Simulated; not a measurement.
MoSSe/MoSSe (bilayer of trigonal-prismatic sheets), computed twice by G0W0.

The cell holds 6 atoms: 2 Mo, 2 S and 2 Se. Its edges and angles: a = 3.217 Å, b = 3.217 Å, c = 42.000 Å, α = 90.0°, β = 90.0°, γ = 120.0°. Regions: layer 1 (MoSSe), 3 atoms (1 Mo, 1 S and 1 Se); layer 2 (MoSSe), 3 atoms (1 Mo, 1 S and 1 Se). Vacuum lies along c.

```xyz
6
Lattice="3.2168 0.0000 0.0000 -1.6084 2.7858 0.0000 0.0000 0.0000 42.0000" Properties=species:S:1:pos:R:3
Mo    0.0000    1.8572   18.0164
S     1.6084    0.9286   19.5466
Se    1.6084    0.9286   16.3074
Mo    1.6084    0.9286   24.1596
S     0.0000    0.0000   25.6926
Se    0.0000    0.0000   22.4528
```

The structure was relaxed with PBE-D3(BJ). The runs that relaxed it are not among those shown.

The first (start PBE, 6×6×1 mesh, 555 empty bands, screening to 75 eV, PAW set soft_1 files; 4 threads of Intel Xeon Platinum 8375C at 2.90GHz (Ice Lake), shared host) gave, on its mesh: starting gap 0.87 eV, G0W0 gap 1.36 eV, mean of 1 + 4πα/V (set by the cell height) 4.13, 7.8 min.

The second gave: starting gap 0.87 eV, G0W0 gap 1.31 eV, mean of 1 + 4πα/V (set by the cell height) 4.17, 2.6 min.

What was changed in the input? Choose among start, files, mesh, bands and cutoff, frequency model or another key.

Changed: empty bands from 555 to 224 and screening cutoff (eV) from 75.0 to 41. The starting gap stayed, which rules out the functional and points to the GW step. Other changes could give like numbers; this is the one that was made.

Limits: not at the basis limit; coarse mesh for a sheet; no spin-orbit coupling.

[Paths, hosts, dates, memory and timing lines, banners, echoed tables and standing remarks are left out of the program output.]

[Logs are printed without paths, hosts, clocks, repeated set-up lines and the standing remarks that a program may print on its own settings, such as how far it seeks lower states.]

[Runs of the session that timed out or met a known fault of the program may be left out.]

[Cells called generated may have been cut or substituted from an entry of the Crystallography Open Database or the Materials Project.]

[Hosts, paths, dates, database ids (printed as entryN), source tags and the programs' standing remarks are cut or masked in the printed files.]
